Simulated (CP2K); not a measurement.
# Inner-shell spectrum of methylcyclopropane

Aim: the absorption lines of gas-phase methylcyclopropane (C K edge), atom by atom, and how they depend on functional, basis and the core-level correction.

Calculated with CP2K 2026.2; linear-response TDDFT with core-valence separation, all-electron GAPW.

## 1. Starting point

Bond lengths: C1–C2 1.490 Å, C2–C3 1.505 Å, C2–C4 1.505 Å, C3–C4 1.505 Å, C1–H5 1.094 Å, C1–H6 1.095 Å, C1–H7 1.094 Å, C2–H8 1.084 Å, C3–H9 1.084 Å, C3–H10 1.084 Å, C4–H11 1.084 Å, C4–H12 1.084 Å. Angles: C1–C2–C3 120.3°, C1–C2–C4 120.3°, C1–C2–H8 111.8°, C3–C2–C4 60.0°, C3–C2–H8 117.8°, C4–C2–H8 117.8°, C2–C1–H5 110.1°, C2–C1–H6 112.1°, C2–C1–H7 110.1°, H5–C1–H6 108.1°, H5–C1–H7 108.2°, H6–C1–H7 108.1°, C2–C3–C4 60.0°, C2–C3–H9 117.9°.

## 2. Geometry

The start structure is a rough guess, built from the bonding pattern.

Contents of run.inp:

```
&GLOBAL
  PROJECT mol
  RUN_TYPE GEO_OPT
  PRINT_LEVEL LOW
  PREFERRED_DIAG_LIBRARY SCALAPACK
&END GLOBAL
&MOTION
  &GEO_OPT
    OPTIMIZER BFGS
    MAX_ITER 60
    MAX_FORCE 6.0E-4
    MAX_DR 6.0E-3
    RMS_DR 3.0E-3
  &END GEO_OPT
&END MOTION
&FORCE_EVAL
  &DFT
    BASIS_SET_FILE_NAME BASIS_MOLOPT_UZH
    POTENTIAL_FILE_NAME POTENTIAL_UZH
    CHARGE 0
    &MGRID
      CUTOFF 320
      REL_CUTOFF 40
    &END MGRID
    &SCF
      EPS_SCF 1.0E-6
      MAX_SCF 60
    &END SCF
    &XC
      &XC_FUNCTIONAL PBE
      &END XC_FUNCTIONAL
    &END XC
  &END DFT
  &SUBSYS
    &CELL
      ABC 11 11 11
      PERIODIC XYZ
    &END CELL
    &TOPOLOGY
      &CENTER_COORDINATES
      &END CENTER_COORDINATES
    &END TOPOLOGY
    &COORD
      C     1.457200    0.121300    0.106300
      C     0.126300   -0.190700   -0.487700
      C    -0.988400   -0.712400    0.378800
      C    -1.063200    0.680600   -0.185300
      H     2.069900   -0.784400    0.152800
      H     1.371700    0.527000    1.119800
      H     1.981800    0.856600   -0.511600
      H     0.216800   -0.592100   -1.491000
      H    -1.646100   -1.465700   -0.040200
      H    -0.814900   -0.819600    1.443500
      H    -1.771300    0.867300   -0.984800
      H    -0.940000    1.512100    0.499400
    &END COORD
    &KIND C
      BASIS_SET TZV2P-MOLOPT-PBE-GTH-q4
      POTENTIAL GTH-PBE-q4
    &END KIND
    &KIND H
      BASIS_SET TZV2P-MOLOPT-PBE-GTH-q1
      POTENTIAL GTH-PBE-q1
    &END KIND
  &END SUBSYS
&END FORCE_EVAL
```

Command:

```
$ OMP_NUM_THREADS=2 cp2k.psmp -i run.inp -o run.out
```

Numbers of over 12 decimals in the logs are rounded to 6 here.

Log:

```text
 [... set-up and first SCF ...]
    13 DIIS/Diag.  0.53E-06    1.1     0.00000053       -27.4855403324 -4.33E-13
  *** SCF run converged in    13 steps ***
  Electronic density on regular grids:        -24.0000000001       -0.0000000001
  Core density on regular grids:               23.9999999981       -0.0000000019
  Total charge density on r-space grids:       -0.0000000020
  Total charge density g-space grids:          -0.0000000020
  Overlap energy of the core charge distribution:               2.80105e-06
[...]
Total charge density on r-space grids:       -0.0000000018
  Total charge density g-space grids:          -0.0000000018
  Overlap energy of the core charge distribution:               2.40626e-06
  Self energy of the core charge distribution:                -64.577292
  Core Hamiltonian energy:                                     20.763735
  Hartree energy:                                              26.198464
  Exchange-correlation energy:                                 -9.871566
  Total energy:                                               -27.486656
 ENERGY| Total FORCE_EVAL ( QS ) energy [hartree]            -27.486656
```

The job ended after 87 s (2 threads of AMD EPYC 7B13 (Zen 3), shared host; peak memory 0.74 GiB).

The optimisation converged. Bond lengths (Å): C1–C2 1.512, C2–C3 1.512, C2–C4 1.512, C3–C4 1.516, C–H 1.089 to 1.100.

## 3. C K edge, PBEh(45%), aug-cc-pVDZ

One atom of each bonding pattern is excited: C1 (bonded to C and 3 H), C2 (bonded to 3 C and H) and C3 (bonded to 2 C and 2 H), counted 2 times.

Contents of run.inp:

```
&GLOBAL
  PROJECT mol
  RUN_TYPE ENERGY
  PRINT_LEVEL LOW
  PREFERRED_DIAG_LIBRARY SCALAPACK
&END GLOBAL
&FORCE_EVAL
  &DFT
    BASIS_SET_FILE_NAME EMSL_BASIS_SETS
    POTENTIAL_FILE_NAME POTENTIAL
    AUTO_BASIS RI_XAS MEDIUM
    CHARGE 0
    &MGRID
      CUTOFF 300
      REL_CUTOFF 50
      NGRIDS 5
    &END MGRID
    &QS
      METHOD GAPW
    &END QS
    &POISSON
      PERIODIC NONE
      PSOLVER WAVELET
    &END POISSON
    &SCF
      SCF_GUESS ATOMIC
      EPS_SCF 1.0E-07
      MAX_SCF 60
    &END SCF
    &XC
      &XC_FUNCTIONAL
        &HYB_GGA_XC_PBEH
          _BETA 0.45
        &END HYB_GGA_XC_PBEH
      &END XC_FUNCTIONAL
      &HF
        FRACTION 0.45
        &MEMORY
          MAX_MEMORY 4800
        &END MEMORY
      &END HF
    &END XC
    &XAS_TDP
      &DONOR_STATES
        DEFINE_EXCITED BY_INDEX
        ATOM_LIST 1 2 3
        STATE_TYPES 1s 1s 1s
        N_SEARCH 4
        LOCALIZE
      &END DONOR_STATES
      TAMM_DANCOFF T
      N_EXCITED 30
      GRID C 150 200
      &KERNEL
        RI_REGION 3
        &XC_FUNCTIONAL
          &HYB_GGA_XC_PBEH
            _BETA 0.45
          &END HYB_GGA_XC_PBEH
        &END XC_FUNCTIONAL
        &EXACT_EXCHANGE
          FRACTION 0.45
        &END EXACT_EXCHANGE
      &END KERNEL
    &END XAS_TDP
    &LOCALIZE
    &END LOCALIZE
  &END DFT
  &SUBSYS
    &CELL
      ABC 12 12 12
      PERIODIC NONE
    &END CELL
    &TOPOLOGY
      &CENTER_COORDINATES
      &END CENTER_COORDINATES
    &END TOPOLOGY
    &COORD
      C     1.475930    0.122232    0.107896
      C     0.124496   -0.192857   -0.492385
      C    -0.997932   -0.720129    0.373308
      C    -1.071731    0.682791   -0.195287
      H     2.105477   -0.777318    0.173747
      H     1.368601    0.527833    1.124659
      H     2.018112    0.867991   -0.491973
      H     0.160302   -0.600418   -1.504195
      H    -1.661275   -1.479379   -0.038434
      H    -0.804853   -0.823030    1.440940
      H    -1.787383    0.877770   -0.992689
      H    -0.929743    1.514513    0.494414
    &END COORD
    &KIND C
      BASIS_SET aug-cc-pVDZ
      POTENTIAL ALL
    &END KIND
    &KIND H
      BASIS_SET aug-cc-pVDZ
      POTENTIAL ALL
    &END KIND
  &END SUBSYS
&END FORCE_EVAL
```

Log:

```text
[banner, memory and clock lines left out]
 [... set-up lines ...]
 [... banner ...]
 TOTAL NUMBERS AND MAXIMUM NUMBERS
  Total number of            - Atomic kinds:                                   2
                             - Atoms:                                         12
                             - Shell sets:                                    72
                             - Shells:                                        76
                             - Primitive Cartesian functions:                124
                             - Cartesian basis functions:                    172
                             - Spherical basis functions:                    164
  Maximum angular momentum of the orbital basis functions:                     2
 SCF PARAMETERS         Density guess:                                    ATOMIC
                        max_scf:                                              60
                        max_scf_history:                                       0
                        max_diis:                                              4
                        eps_scf:                                        1.00E-07
                        eps_scf_history:                                0.00E+00
                        eps_diis:                                       1.00E-01
                        eps_eigval:                                     1.00E-05
                        level_shift [a.u.]:                             0.000000
                        Mixing method:                           DIRECT_P_MIXING
                        No outer SCF
 Extrapolation method: initial_guess
 Number of electrons:                                                         32
 Number of occupied orbitals:                                                 16
 Number of molecular orbitals:                                                16
 Number of orbital functions:                                                164
 Number of independent orbital functions:                                    164
 SCF WAVEFUNCTION OPTIMIZATION
  Step     Update method      Time    Convergence         Total energy    Change
     1 P_Mix/Diag. 0.40E+00   12.5     0.45154697      -158.2431937066 -1.58E+02
     2 P_Mix/Diag. 0.40E+00    3.5     0.25625194      -157.5869805446  6.56E-01
     3 P_Mix/Diag. 0.40E+00    3.1     0.16184874      -157.3065318409  2.80E-01
     4 P_Mix/Diag. 0.40E+00    3.1     0.09986722      -157.1821914505  1.24E-01
     5 DIIS/Diag.  0.67E-02    3.2     0.06777304      -157.1238487663  5.83E-02
     6 DIIS/Diag.  0.12E-02    3.0     0.00349246      -157.0601429627  6.37E-02
     7 DIIS/Diag.  0.75E-03    3.2     0.00097048      -157.0601454277 -2.47E-06
     8 DIIS/Diag.  0.34E-03    3.1     0.00024168      -157.0601462673 -8.40E-07
     9 DIIS/Diag.  0.67E-04    3.1     0.00005045      -157.0601464070 -1.40E-07
    10 DIIS/Diag.  0.11E-04    3.0     0.00000601      -157.0601464133 -6.23E-09
    11 DIIS/Diag.  0.36E-05    3.4     0.00000283      -157.0601464134 -1.49E-10
    12 DIIS/Diag.  0.15E-05    2.9     0.00000066      -157.0601464134 -2.09E-11
    13 DIIS/Diag.  0.41E-06    3.1     0.00000024      -157.0601464134 -2.36E-12
    14 DIIS/Diag.  0.18E-06    3.2     0.00000013      -157.0601464134  2.84E-14
    15 DIIS/Diag.  0.36E-07    3.0     0.00000002      -157.0601464134 -1.42E-13
  *** SCF run converged in    15 steps ***
  Electronic density on regular grids:        -24.4854497071        7.5145502929
  Core density on regular grids:               32.0000000000       -0.0000000000
  Hard and soft densities (Lebedev):         -184.3193326824     -176.8047821371
  Total Rho_soft + Rho1_hard - Rho1_soft      -32.0000002524
  Total charge density (r-space):              -0.0000002524
  Total Rho_soft + Rho0_soft (g-space):        -0.0000003079
  Overlap energy of the core charge distribution:               6.78702e-06
  Self energy of the core charge distribution:               -127.734778
  Core Hamiltonian energy:                                    -25.323416
  Hartree energy:                                              52.042266
  Exchange-correlation energy:                                 -6.014234
  Hartree-Fock Exchange energy:                               -10.608707
  GAPW| Exc from hard and soft atomic rho1:                    -7.908930
  GAPW| local Eh = 1 center integrals:                        -31.512354
  Total energy:                                              -157.060146
  !===========================================================================!
  !                              XAS TDP                                      !
  !    Starting TDDFPT driven X-rays absorption spectroscopy calculations     !
  !===========================================================================!
  # Create and initialize the XAS_TDP environment
 LOCALIZE| The spread relative to a set of orbitals is computed
 LOCALIZE| Orbitals to be localized: Those with index between          1 and        4
 LOCALIZE| Spread defined by the Berry phase operator
 LOCALIZE| Optimal unitary transformation generated by Jacobi algorithm
  XAS_TDP| Reference calculation: Restricted Closed-Shell Kohn-Sham
  XAS_TDP| Tamm-Dancoff Approximation (TDA): On
  XAS_TDP| Transition Dipole Representation: VELOCITY
  XAS_TDP| EPS_PGF_XAS: 1.0E-05 (= EPS_PGF_ORB)
  XAS_TDP| EPS_FILTER: 1.0E-10
  XAS_TDP| Radial Grid(s) Info: Kind,  na,  nr
                                   C, 150, 200
  XAS_TDP| RI Region's Radius:  3.00 Ang
  XAS_TDP| XC Kernel Functional(s) used for the kernel:
 [... set-up lines ...]
  XAS_TDP| Exact Exchange Kernel: Yes
  EXACT_EXCHANGE| Scale: 0.450
  EXACT_EXCHANGE| Potential : Coulomb
  EXACT_EXCHANGE| EPS_SCREENING: 1.0E-08
  XAS_TDP| Overlap matrix occupation:  1.00
  # Localizing core orbitals for better identification
    Spread Functional     sum_in -w_i ln(|z_in|^2)    sum_in w_i(1-|z_in|^2)
                          sum_in w_i(1-|z_in|^2)/n
    Initial Spread (Berry) :                 4.5845300821        4.3313172672
                                             1.0828293168
    Localization by iterative Jacobi rotation
    Localization  for spin   1 converged in      2 iterations
    Spread Functional     sum_in -w_i ln(|z_in|^2)    sum_in w_i(1-|z_in|^2)
                          sum_in w_i(1-|z_in|^2)/n
    Total Spread (Berry) :                   0.3936920596        0.3931966812
                                             0.0982991703
  # Diagonalize localized MOs wrt the KS matrix in the subspace of each excited
    atom for better donor state identification.
  # Assign the relevant subset of the    4  lowest energy MOs to excited atoms
                    Associated    Associated        Distance to   MO spread (Ang^2)
  Spin  MO index    atom index     atom kind    MO center (Ang)   -w_i ln(|z_ij|^2)
     1         1             2             C          8.194E-05           2.756E-02
     1         3             3             C          7.628E-05           2.756E-02
     1         4             1             C          1.513E-05           2.756E-02
  # Integrating the xc kernel on the atomic grids ...
      Excited atom, natoms in RI_REGION:
                 1                   10
                 2                   12
                 3                   10
  # Computing the RI 3-center Coulomb integrals ...
  # Computing the RI 3-center Exchange integrals for batch    1(/   2) of 2 atoms of kind: C
  # Start of calculations for donor state of type 1s for atom   2 of kind C
    The following localized MO(s) have been associated with the donor state(s)
    based on the overlap with the components of a minimal STO basis:
                                             Spin   MO index     overlap(sum)
                                                1          1          0.98786
    The next best overlap for spin 1 is 0.00000 for MO with index    1
    Mulliken population analysis retricted to the associated MO(s) yields:
                                                  Spin  MO index     charge
                                                     1         1      0.987
    Calculations done:
    First singlet XAS excitation energy (eV):                284.117136
  # Start of calculations for donor state of type 1s for atom   3 of kind C
    The following localized MO(s) have been associated with the donor state(s)
    based on the overlap with the components of a minimal STO basis:
                                             Spin   MO index     overlap(sum)
                                                1          3          0.99138
    The next best overlap for spin 1 is 0.00000 for MO with index    1
    Mulliken population analysis retricted to the associated MO(s) yields:
                                                  Spin  MO index     charge
                                                     1         3      0.991
    Calculations done:
    First singlet XAS excitation energy (eV):                283.906743
  # Computing the RI 3-center Exchange integrals for batch    2(/   2) of 1 atoms of kind: C
  # Start of calculations for donor state of type 1s for atom   1 of kind C
    The following localized MO(s) have been associated with the donor state(s)
    based on the overlap with the components of a minimal STO basis:
                                             Spin   MO index     overlap(sum)
                                                1          4          0.98941
    The next best overlap for spin 1 is 0.00000 for MO with index    1
    Mulliken population analysis retricted to the associated MO(s) yields:
                                                  Spin  MO index     charge
                                                     1         4      0.989
    Calculations done:
    First singlet XAS excitation energy (eV):                283.639413
  !===========================================================================!
  !     End of TDDFPT driven X-rays absorption spectroscopy calculations      !
  !===========================================================================!
 ENERGY| Total FORCE_EVAL ( QS ) energy [hartree]           -157.060146
```

Wall time 74 s (2 threads); peak memory 1.5 GiB; 2.1 min of CPU time.

164 basis functions. The leading line of an atom is its first one with 35 % of the strongest within 2.5 eV of its lowest line over the strength cut. The first lines with a strength over 0.0015, states within 0.01 eV together:

| atom | energy (eV) | states | strength, one atom |
| --- | --- | --- | --- |
| C1 (bonded to C and 3 H) | 283.64 | 1 | 0.0065 |
|  | 284.24 | 1 | 0.0165 |
|  | 284.37 | 1 | 0.0179 |
|  | 285.20 | 1 | 0.0042 |
|  | 285.24 | 1 | 0.0052 |
|  | 285.36 | 1 | 0.0057 |
|  | 286.40 | 1 | 0.0034 |
| C2 (bonded to 3 C and H) | 284.12 | 1 | 0.0113 |
|  | 285.06 | 1 | 0.0043 |
|  | 285.08 | 1 | 0.0032 |
|  | 285.31 | 1 | 0.0328 |
|  | 286.02 | 1 | 0.0028 |
|  | 286.11 | 1 | 0.0021 |
|  | 286.19 | 1 | 0.0037 |
| C3 (bonded to 2 C and 2 H), 2 alike | 283.91 | 1 | 0.0062 |
|  | 284.21 | 1 | 0.0147 |
|  | 284.65 | 1 | 0.0074 |
|  | 285.24 | 1 | 0.0214 |
|  | 285.49 | 1 | 0.0107 |
|  | 285.69 | 1 | 0.0031 |
|  | 285.92 | 1 | 0.0048 |

On this uncorrected scale the thresholds (GW2X ionisation energy less its shift, from the run below) lie at C1 285.5, C2 286.0 and C3 285.7 eV; lines above them are discretised continuum.

Broadened with Gaussians of full width 0.5 eV, alike atoms added (oscillator strength per eV; rows of zeros left out):

| E (eV) | sum | C1 | C2 | C3 |
| --- | --- | --- | --- | --- |
| 283.25 | 0.003 | 0.002 | 0.000 | 0.000 |
| 283.50 | 0.014 | 0.010 | 0.000 | 0.004 |
| 283.75 | 0.041 | 0.014 | 0.005 | 0.023 |
| 284.00 | 0.101 | 0.027 | 0.018 | 0.055 |
| 284.25 | 0.142 | 0.060 | 0.017 | 0.065 |
| 284.50 | 0.092 | 0.043 | 0.005 | 0.044 |
| 284.75 | 0.056 | 0.012 | 0.008 | 0.036 |
| 285.00 | 0.106 | 0.014 | 0.036 | 0.056 |
| 285.25 | 0.201 | 0.027 | 0.069 | 0.104 |
| 285.50 | 0.150 | 0.016 | 0.044 | 0.089 |
| 285.75 | 0.068 | 0.004 | 0.013 | 0.051 |
| 286.00 | 0.054 | 0.004 | 0.020 | 0.031 |
| 286.25 | 0.066 | 0.014 | 0.027 | 0.025 |
| 286.50 | 0.109 | 0.042 | 0.021 | 0.047 |
| 286.75 | 0.123 | 0.053 | 0.023 | 0.047 |
| 287.00 | 0.076 | 0.034 | 0.014 | 0.028 |
| 287.25 | 0.060 | 0.023 | 0.005 | 0.032 |
| 287.50 | 0.071 | 0.024 | 0.011 | 0.036 |
| 287.75 | 0.086 | 0.021 | 0.027 | 0.038 |
| 288.00 | 0.075 | 0.014 | 0.022 | 0.039 |
| 288.25 | 0.049 | 0.005 | 0.010 | 0.034 |
| 288.50 | 0.052 | 0.009 | 0.008 | 0.035 |
| 288.75 | 0.066 | 0.021 | 0.011 | 0.034 |
| 289.00 | 0.069 | 0.013 | 0.024 | 0.032 |
| 289.25 | 0.088 | 0.005 | 0.026 | 0.057 |
| 289.50 | 0.062 | 0.006 | 0.011 | 0.045 |
| 289.75 | 0.030 | 0.005 | 0.005 | 0.019 |
| 290.00 | 0.027 | 0.002 | 0.009 | 0.015 |

(Continued in part 2 of 2.)

[Banner, clock and machine lines of the logs are left out without a mark of their own.]

[Logs are printed without paths, hosts, clocks, repeated set-up lines and the standing remarks that a program may print on its own settings, such as how far it seeks lower states.]

[Hosts, paths, dates, database ids (printed as entryN), source tags and the programs' standing remarks are cut or masked in the printed files.]
